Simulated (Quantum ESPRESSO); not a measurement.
# Magnetic state of ZrFe2 from several starts

Does ZrFe2 prefer parallel or opposed moments, or none?

Program: Quantum ESPRESSO 7.5. Level of theory: PBEsol; plane waves with GBRV 1.5 PBEsol potentials, no spin-orbit coupling. Results are calculated unless marked as measured.

### 1. The starting structure

It takes space group Fd-3m (No. 227, cubic). Conventional cell: a = 7.087 Å, b = 7.087 Å, c = 7.087 Å, α = 90.00°, β = 90.00°, γ = 90.00°. Nearest to Zr lie 12 Fe at 2.94 Å and 4 Zr at 3.07 Å. Fe has 6 Fe at 2.51 Å and 6 Zr at 2.94 Å nearest. Farther neighbours are not listed.

The cell comes from the Crystallography Open Database.

### 2. Run 1, typed as ferro ++++

The signs are those of the starting moments on the seeded atoms, the atoms that are given a moment.

pw.in reads:

```
&CONTROL
  calculation = 'scf'
  prefix = 'pwscf'
  outdir = './tmp'
  pseudo_dir = './pseudo'
  disk_io = 'nowf'
/
&SYSTEM
  ibrav = 0
  celldm(1) = 8
  nat = 6
  ntyp = 2
  ecutwfc = 40
  ecutrho = 280
  nbnd = 62
  occupations = 'smearing'
  smearing = 'fd'
  degauss = 0.00734986
  nspin = 2
  starting_magnetization(1) = 0
  starting_magnetization(2) = 0.175
/
&ELECTRONS
  conv_thr = 1.2d-08
  electron_maxstep = 150
  mixing_beta = 0.3
/
ATOMIC_SPECIES
Zr     91.2240 zr_pbesol_v1.uspp.F.UPF
Fe     55.8450 fe_pbesol_v1.5.uspp.F.UPF
CELL_PARAMETERS alat
   0.0000000000000    0.8370305653264    0.8370305653264
   0.8370305653264    0.0000000000000    0.8370305653264
   0.8370305653264    0.8370305653264    0.0000000000000
ATOMIC_POSITIONS crystal
Zr      0.0000000000    0.0000000000    0.0000000000
Zr      0.2500000000    0.2500000000    0.2500000000
Fe      0.6250000000    0.6250000000    0.6250000000
Fe      0.1250000000    0.6250000000    0.6250000000
Fe      0.6250000000    0.6250000000    0.1250000000
Fe      0.6250000000    0.1250000000    0.6250000000
K_POINTS automatic
6 6 6 0 0 0
```

Started as:

```sh
> OMP_NUM_THREADS=1 mpirun -n 4 pw.x -nk 4 -in pw.in > pw.out
```

Log:

```text
Program PWSCF v.7.5 starts

     Message from routine setup:
     using ibrav=0 with symmetry is DISCOURAGED, use correct ibrav instead

     K-points division:     npool     =       4
     Subspace diagonalization in iterative solution of the eigenvalue problem:

     G-vector sticks info
     --------------------
     sticks:   dense  smooth     PW     G-vecs:    dense   smooth      PW
     Sum        1735     979    301                47591    20395    3383

     Using Slab Decomposition

     bravais-lattice index     =            0
     lattice parameter (alat)  =       8.0000  a.u.
     unit-cell volume          =     600.5151 (a.u.)^3
     number of atoms/cell      =            6
     number of atomic types    =            2
     number of electrons       =        88.00
     number of Kohn-Sham states=           62
     kinetic-energy cutoff     =      40.0000  Ry
     charge density cutoff     =     280.0000  Ry
     scf convergence threshold =      1.2E-08
     mixing beta               =       0.3000
     number of iterations used =            8  plain     mixing
     Exchange-correlation= SLA  PW   PSX  PSC
                           (   1   4  10   8   0   0   0)

     celldm(1)=   8.000000  celldm(2)=   0.000000  celldm(3)=   0.000000
     celldm(4)=   0.000000  celldm(5)=   0.000000  celldm(6)=   0.000000

     crystal axes: (cart. coord. in units of alat)
               a(1) = (   0.000000   0.837031   0.837031 )
               a(2) = (   0.837031   0.000000   0.837031 )
               a(3) = (   0.837031   0.837031   0.000000 )

     reciprocal axes: (cart. coord. in units 2 pi/alat)
               b(1) = ( -0.597350  0.597350  0.597350 )
               b(2) = (  0.597350 -0.597350  0.597350 )
               b(3) = (  0.597350  0.597350 -0.597350 )

     PseudoPot. # 1 for Zr read from file:
     zr_pbesol_v1.uspp.F.UPF
     Pseudo is Ultrasoft + core correction, Zval = 12.0
     Generated by new atomic code, or converted to UPF format
     Using radial grid of  887 points,  6 beta functions with:
                l(1) =   0
                l(2) =   0
                l(3) =   1
                l(4) =   1
                l(5) =   2
                l(6) =   2
     Q(r) pseudized with  6 coefficients,  rinner =    1.200   1.200   1.200
                                                       1.200   1.200

     PseudoPot. # 2 for Fe read from file:
     fe_pbesol_v1.5.uspp.F.UPF
     Pseudo is Ultrasoft + core correction, Zval = 16.0
     Generated by new atomic code, or converted to UPF format
     Using radial grid of  861 points,  6 beta functions with:
                l(1) =   0
                l(2) =   0
                l(3) =   1
                l(4) =   1
                l(5) =   2
                l(6) =   2
     Q(r) pseudized with  8 coefficients,  rinner =    1.000   1.000   1.000
                                                       1.000   1.000

     atomic species   valence    mass     pseudopotential
     Zr               12.00    91.22400     Zr( 1.00)
     Fe               16.00    55.84500     Fe( 1.00)

     Starting magnetic structure
     atomic species   magnetization
     Zr              0.000
     Fe              0.175

     48 Sym. Ops., with inversion, found (24 have fractional translation)

   Cartesian axes

     site n.     atom                  positions (alat units)
         1        Zr     tau(   1) = (   0.0000000   0.0000000   0.0000000  )
         2        Zr     tau(   2) = (   0.4185153   0.4185153   0.4185153  )
         3        Fe     tau(   3) = (   1.0462882   1.0462882   1.0462882  )
         4        Fe     tau(   4) = (   1.0462882   0.6277729   0.6277729  )
         5        Fe     tau(   5) = (   0.6277729   0.6277729   1.0462882  )
         6        Fe     tau(   6) = (   0.6277729   1.0462882   0.6277729  )

     number of k points=    16  Fermi-Dirac smearing, width (Ry)=  0.0073
                       cart. coord. in units 2pi/alat
        k(    1) = (   0.0000000   0.0000000   0.0000000), wk =   0.0046296
        k(    2) = (   0.0995583   0.0995583  -0.0995583), wk =   0.0370370
        k(    3) = (   0.1991166   0.1991166  -0.1991166), wk =   0.0370370
        k(    4) = (  -0.2986749  -0.2986749   0.2986749), wk =   0.0185185
        k(    5) = (   0.1991166  -0.0000000   0.0000000), wk =   0.0277778
        [... 11 further k-points ...]

     Dense  grid:    47591 G-vectors     FFT dimensions: (  60,  60,  60)

     Smooth grid:    20395 G-vectors     FFT dimensions: (  40,  40,  40)

     Check: negative core charge=   -0.000041
     Generating pointlists ...
     new r_m :   0.2863 (alat units)  2.2903 (a.u.) for type    1
     new r_m :   0.2441 (alat units)  1.9532 (a.u.) for type    2

     Initial potential from superposition of free atoms

     starting charge      83.9960, renormalised to      88.0000

     negative rho (up, down):  6.303E-02 6.309E-02
     Starting wfcs are   78 randomized atomic wfcs

     Self-consistent Calculation

     iteration #  1     ecut=    40.00 Ry     beta= 0.30
     Davidson diagonalization with overlap
     ethr =  1.00E-02,  avg # of iterations =  2.1

     negative rho (up, down):  6.195E-02 6.199E-02

     total energy              =   -1198.36508536 Ry
     estimated scf accuracy    <       4.63107190 Ry

     total magnetization       =     7.20 Bohr mag/cell
     absolute magnetization    =     8.48 Bohr mag/cell

     iteration #  2     ecut=    40.00 Ry     beta= 0.30
     Davidson diagonalization with overlap
     ethr =  5.26E-03,  avg # of iterations =  2.0

     negative rho (up, down):  6.184E-02 6.188E-02

     total energy              =   -1198.44386754 Ry
     estimated scf accuracy    <       5.96908797 Ry

     total magnetization       =     5.74 Bohr mag/cell
     absolute magnetization    =     7.15 Bohr mag/cell

     iteration #  3     ecut=    40.00 Ry     beta= 0.30
     Davidson diagonalization with overlap
     ethr =  5.26E-03,  avg # of iterations =  1.1

     negative rho (up, down):  6.172E-02 6.161E-02

     total energy              =   -1199.05118176 Ry
     estimated scf accuracy    <       0.98312969 Ry

     total magnetization       =     7.20 Bohr mag/cell
     absolute magnetization    =     9.09 Bohr mag/cell

     [... further iterations left out ...]

     iteration # 11     ecut=    40.00 Ry     beta= 0.30
     Davidson diagonalization with overlap
     ethr =  3.03E-08,  avg # of iterations =  2.0

     negative rho (up, down):  6.228E-02 6.139E-02

     total energy              =   -1199.17873269 Ry
     estimated scf accuracy    <       0.00000373 Ry

     total magnetization       =     6.40 Bohr mag/cell
     absolute magnetization    =     9.58 Bohr mag/cell

     iteration # 12     ecut=    40.00 Ry     beta= 0.30
     Davidson diagonalization with overlap
     ethr =  4.24E-09,  avg # of iterations =  2.1

     negative rho (up, down):  6.228E-02 6.138E-02

     total energy              =   -1199.17873325 Ry
     estimated scf accuracy    <       0.00000640 Ry

     total magnetization       =     6.40 Bohr mag/cell
     absolute magnetization    =     9.60 Bohr mag/cell

     iteration # 13     ecut=    40.00 Ry     beta= 0.30
     Davidson diagonalization with overlap
     ethr =  4.24E-09,  avg # of iterations =  2.0

     negative rho (up, down):  6.228E-02 6.138E-02

     total energy              =   -1199.17873416 Ry
     estimated scf accuracy    <       0.00000012 Ry

     total magnetization       =     6.40 Bohr mag/cell
     absolute magnetization    =     9.61 Bohr mag/cell

     iteration # 14     ecut=    40.00 Ry     beta= 0.30
     Davidson diagonalization with overlap
     ethr =  1.31E-10,  avg # of iterations =  2.5

     negative rho (up, down):  6.228E-02 6.138E-02

     Magnetic moment per site  (integrated on atomic sphere of radius R)
     atom   1 (R=0.286)  charge=  9.7830  magn= -0.4430
     atom   2 (R=0.286)  charge=  9.7830  magn= -0.4430
     atom   3 (R=0.244)  charge= 14.4710  magn=  1.9874
     atom   4 (R=0.244)  charge= 14.4710  magn=  1.9874
     atom   5 (R=0.244)  charge= 14.4710  magn=  1.9874
     atom   6 (R=0.244)  charge= 14.4710  magn=  1.9874

     End of self-consistent calculation

     [... lines left out ...]
     the Fermi energy is    16.6205 ev

!    total energy              =   -1199.17873421 Ry
     estimated scf accuracy    <          9.8E-09 Ry
     smearing contrib. (-TS)   =      -0.01098630 Ry
     internal energy E=F+TS    =   -1199.16774791 Ry

     The total energy is F=E-TS. E is the sum of the following terms:
     one-electron contribution =    -605.18180966 Ry
     hartree contribution      =     348.10497750 Ry
     xc contribution           =    -150.79203013 Ry
     ewald contribution        =    -791.29888562 Ry

     total magnetization       =     6.40 Bohr mag/cell
     absolute magnetization    =     9.60 Bohr mag/cell

     convergence has been achieved in  14 iterations

=------------------------------------------------------------------------------=
   JOB DONE.
=------------------------------------------------------------------------------=
```

Elapsed: 34 s, on 4 MPI ranks of Arm Neoverse V2, shared host; peak memory 0.61 GiB; 2.3 min of CPU time.

Spin moment in the atom's sphere by atom:

```
atom  spin moment in the atom's sphere (μB)
 Zr1                                  -0.44
 Zr2                                  -0.44
 Fe3                                   1.99
 Fe4                                   1.99
 Fe5                                   1.99
 Fe6                                   1.99
```

Numbers from this step:

| Quantity | Value |
| --- | --- |
| smearing term TS | 0.1495 eV |
| magnetization | 6.402 μB |
| absolute magnetization | 9.605 μB |
| final state | ferrimagnetic |

### 3. Run 2, typed as antiferro ++−−

pw.in reads:

```
&CONTROL
  calculation = 'scf'
  prefix = 'pwscf'
  outdir = './tmp'
  pseudo_dir = './pseudo'
  disk_io = 'nowf'
/
&SYSTEM
  ibrav = 0
  celldm(1) = 8
  nat = 6
  ntyp = 3
  ecutwfc = 40
  ecutrho = 280
  nbnd = 56
  occupations = 'smearing'
  smearing = 'fd'
  degauss = 0.00734986
  nspin = 2
  starting_magnetization(1) = 0
  starting_magnetization(2) = 0.175
  starting_magnetization(3) = -0.175
/
&ELECTRONS
  conv_thr = 1.2d-08
  electron_maxstep = 150
  mixing_beta = 0.3
/
ATOMIC_SPECIES
Zr     91.2240 zr_pbesol_v1.uspp.F.UPF
Fe1    55.8450 fe_pbesol_v1.5.uspp.F.UPF
Fe2    55.8450 fe_pbesol_v1.5.uspp.F.UPF
CELL_PARAMETERS alat
   0.0000000000000    0.8370305653264    0.8370305653264
   0.8370305653264    0.0000000000000    0.8370305653264
   0.8370305653264    0.8370305653264    0.0000000000000
ATOMIC_POSITIONS crystal
Zr      0.0000000000    0.0000000000    0.0000000000
Zr      0.2500000000    0.2500000000    0.2500000000
Fe1     0.6250000000    0.6250000000    0.6250000000
Fe1     0.1250000000    0.6250000000    0.6250000000
Fe2     0.6250000000    0.6250000000    0.1250000000
Fe2     0.6250000000    0.1250000000    0.6250000000
K_POINTS automatic
6 6 6 0 0 0
```

Log:

```text
[banner, memory and clock lines left out]
Program PWSCF v.7.5 starts

     Message from routine setup:
     using ibrav=0 with symmetry is DISCOURAGED, use correct ibrav instead

     bravais-lattice index     =            0
     lattice parameter (alat)  =       8.0000  a.u.
     unit-cell volume          =     600.5151 (a.u.)^3
     number of atoms/cell      =            6
     number of atomic types    =            3
     number of electrons       =        88.00
     number of Kohn-Sham states=           56
     kinetic-energy cutoff     =      40.0000  Ry
     charge density cutoff     =     280.0000  Ry
     scf convergence threshold =      1.2E-08
     mixing beta               =       0.3000
     number of iterations used =            8  plain     mixing
     Exchange-correlation= SLA  PW   PSX  PSC
                           (   1   4  10   8   0   0   0)

     celldm(1)=   8.000000  celldm(2)=   0.000000  celldm(3)=   0.000000
     celldm(4)=   0.000000  celldm(5)=   0.000000  celldm(6)=   0.000000

     crystal axes: (cart. coord. in units of alat)
               a(1) = (   0.000000   0.837031   0.837031 )
               a(2) = (   0.837031   0.000000   0.837031 )
               a(3) = (   0.837031   0.837031   0.000000 )

     reciprocal axes: (cart. coord. in units 2 pi/alat)
               b(1) = ( -0.597350  0.597350  0.597350 )
               b(2) = (  0.597350 -0.597350  0.597350 )
               b(3) = (  0.597350  0.597350 -0.597350 )

     PseudoPot. # 1 for Zr read from file:
     zr_pbesol_v1.uspp.F.UPF
     Pseudo is Ultrasoft + core correction, Zval = 12.0

     PseudoPot. # 2 for Fe read from file:
     fe_pbesol_v1.5.uspp.F.UPF
     Pseudo is Ultrasoft + core correction, Zval = 16.0

     PseudoPot. # 3 for Fe read from file:
     fe_pbesol_v1.5.uspp.F.UPF
     Pseudo is Ultrasoft + core correction, Zval = 16.0

     atomic species   valence    mass     pseudopotential
     Zr               12.00    91.22400     Zr( 1.00)
     Fe1              16.00    55.84500     Fe( 1.00)
     Fe2              16.00    55.84500     Fe( 1.00)

     Starting magnetic structure
     atomic species   magnetization
     Zr              0.000
     Fe1             0.175
     Fe2            -0.175

      8 Sym. Ops., with inversion, found ( 4 have fractional translation)

   Cartesian axes

     site n.     atom                  positions (alat units)
         1        Zr     tau(   1) = (   0.0000000   0.0000000   0.0000000  )
         2        Zr     tau(   2) = (   0.4185153   0.4185153   0.4185153  )
         3        Fe1    tau(   3) = (   1.0462882   1.0462882   1.0462882  )
         4        Fe1    tau(   4) = (   1.0462882   0.6277729   0.6277729  )
         5        Fe2    tau(   5) = (   0.6277729   0.6277729   1.0462882  )
         6        Fe2    tau(   6) = (   0.6277729   1.0462882   0.6277729  )

     number of k points=    46  Fermi-Dirac smearing, width (Ry)=  0.0073
                       cart. coord. in units 2pi/alat
        k(    1) = (   0.0000000   0.0000000   0.0000000), wk =   0.0046296
        k(    2) = (   0.0995583   0.0995583  -0.0995583), wk =   0.0185185
        k(    3) = (   0.1991166   0.1991166  -0.1991166), wk =   0.0185185
        k(    4) = (  -0.2986749  -0.2986749   0.2986749), wk =   0.0092593
        k(    5) = (   0.1991166  -0.0000000   0.0000000), wk =   0.0092593
        [... 41 further k-points ...]

     Dense  grid:    47591 G-vectors     FFT dimensions: (  60,  60,  60)

     Smooth grid:    20395 G-vectors     FFT dimensions: (  40,  40,  40)

     Check: negative core charge=   -0.000041
     Generating pointlists ...
     new r_m :   0.2863 (alat units)  2.2903 (a.u.) for type    1
     new r_m :   0.2441 (alat units)  1.9532 (a.u.) for type    2
     new r_m :   0.2441 (alat units)  1.9532 (a.u.) for type    3

     Initial potential from superposition of free atoms

     starting charge      83.9960, renormalised to      88.0000

     negative rho (up, down):  6.306E-02 6.306E-02
     Starting wfcs are   78 randomized atomic wfcs

     Self-consistent Calculation

     iteration #  1     ecut=    40.00 Ry     beta= 0.30
     Davidson diagonalization with overlap
     ethr =  1.00E-02,  avg # of iterations =  2.0

     negative rho (up, down):  6.191E-02 6.191E-02

     total energy              =   -1198.15450651 Ry
     estimated scf accuracy    <       5.00315000 Ry

     total magnetization       =    -0.00 Bohr mag/cell
     absolute magnetization    =     7.77 Bohr mag/cell

     iteration #  2     ecut=    40.00 Ry     beta= 0.30
     Davidson diagonalization with overlap
     ethr =  5.69E-03,  avg # of iterations =  2.6

     negative rho (up, down):  6.177E-02 6.177E-02

     total energy              =   -1198.30590380 Ry
     estimated scf accuracy    <       7.67945809 Ry

     total magnetization       =     0.00 Bohr mag/cell
     absolute magnetization    =     5.80 Bohr mag/cell

     [... further iterations left out ...]

     iteration # 22     ecut=    40.00 Ry     beta= 0.30
     Davidson diagonalization with overlap
     ethr =  1.77E-11,  avg # of iterations =  3.6

     negative rho (up, down):  6.172E-02 6.172E-02

     total energy              =   -1199.13038837 Ry
     estimated scf accuracy    <       0.00000001 Ry

     total magnetization       =    -0.01 Bohr mag/cell
     absolute magnetization    =     5.43 Bohr mag/cell

     iteration # 23     ecut=    40.00 Ry     beta= 0.30
     Davidson diagonalization with overlap
     ethr =  1.40E-11,  avg # of iterations =  2.1

     negative rho (up, down):  6.172E-02 6.172E-02

     Magnetic moment per site  (integrated on atomic sphere of radius R)
     atom   1 (R=0.286)  charge=  9.7789  magn=  0.0003
     atom   2 (R=0.286)  charge=  9.7789  magn=  0.0003
     atom   3 (R=0.244)  charge= 14.4803  magn=  1.2604
     atom   4 (R=0.244)  charge= 14.4803  magn=  1.2604
     atom   5 (R=0.244)  charge= 14.4802  magn= -1.2640
     atom   6 (R=0.244)  charge= 14.4802  magn= -1.2640

     End of self-consistent calculation

     [... lines left out ...]
     the Fermi energy is    16.4984 ev

!    total energy              =   -1199.13038838 Ry
     estimated scf accuracy    <          9.7E-09 Ry
     smearing contrib. (-TS)   =      -0.02334456 Ry
     internal energy E=F+TS    =   -1199.10704382 Ry

     The total energy is F=E-TS. E is the sum of the following terms:
     one-electron contribution =    -605.20119527 Ry
     hartree contribution      =     347.93301891 Ry
     xc contribution           =    -150.53998183 Ry
     ewald contribution        =    -791.29888562 Ry

     total magnetization       =    -0.01 Bohr mag/cell
     absolute magnetization    =     5.43 Bohr mag/cell

     convergence has been achieved in  23 iterations
```

Wall time 2.2 min (4 MPI ranks); peak memory 0.74 GiB; 8.8 min of CPU time.

Spin moment in the atom's sphere by atom:

```
atom  spin moment in the atom's sphere (μB)
 Zr1                                   0.00
 Zr2                                   0.00
 Fe3                                   1.26
 Fe4                                   1.26
 Fe5                                  -1.26
 Fe6                                  -1.26
```

This step gave:

```
smearing term TS       : 0.3176 eV
magnetization          : -0.006 μB
absolute magnetization : 5.426 μB
final state            : antiferromagnetic
```

(Continued in part 2 of 2.)

[Logs and program files are shortened in this print: banners, set-up blocks, solver, clock and traceback lines can be left out without a mark of their own.]

[Logs are printed without paths, hosts, clocks, repeated set-up lines and the standing remarks that a program may print on its own settings, such as how far it seeks lower states.]

[Hosts, paths, dates, database ids (printed as entryN), source tags and the programs' standing remarks are cut or masked in the printed files.]

[Where a cell is said to come from a database of computed structures, the database is the Materials Project.]
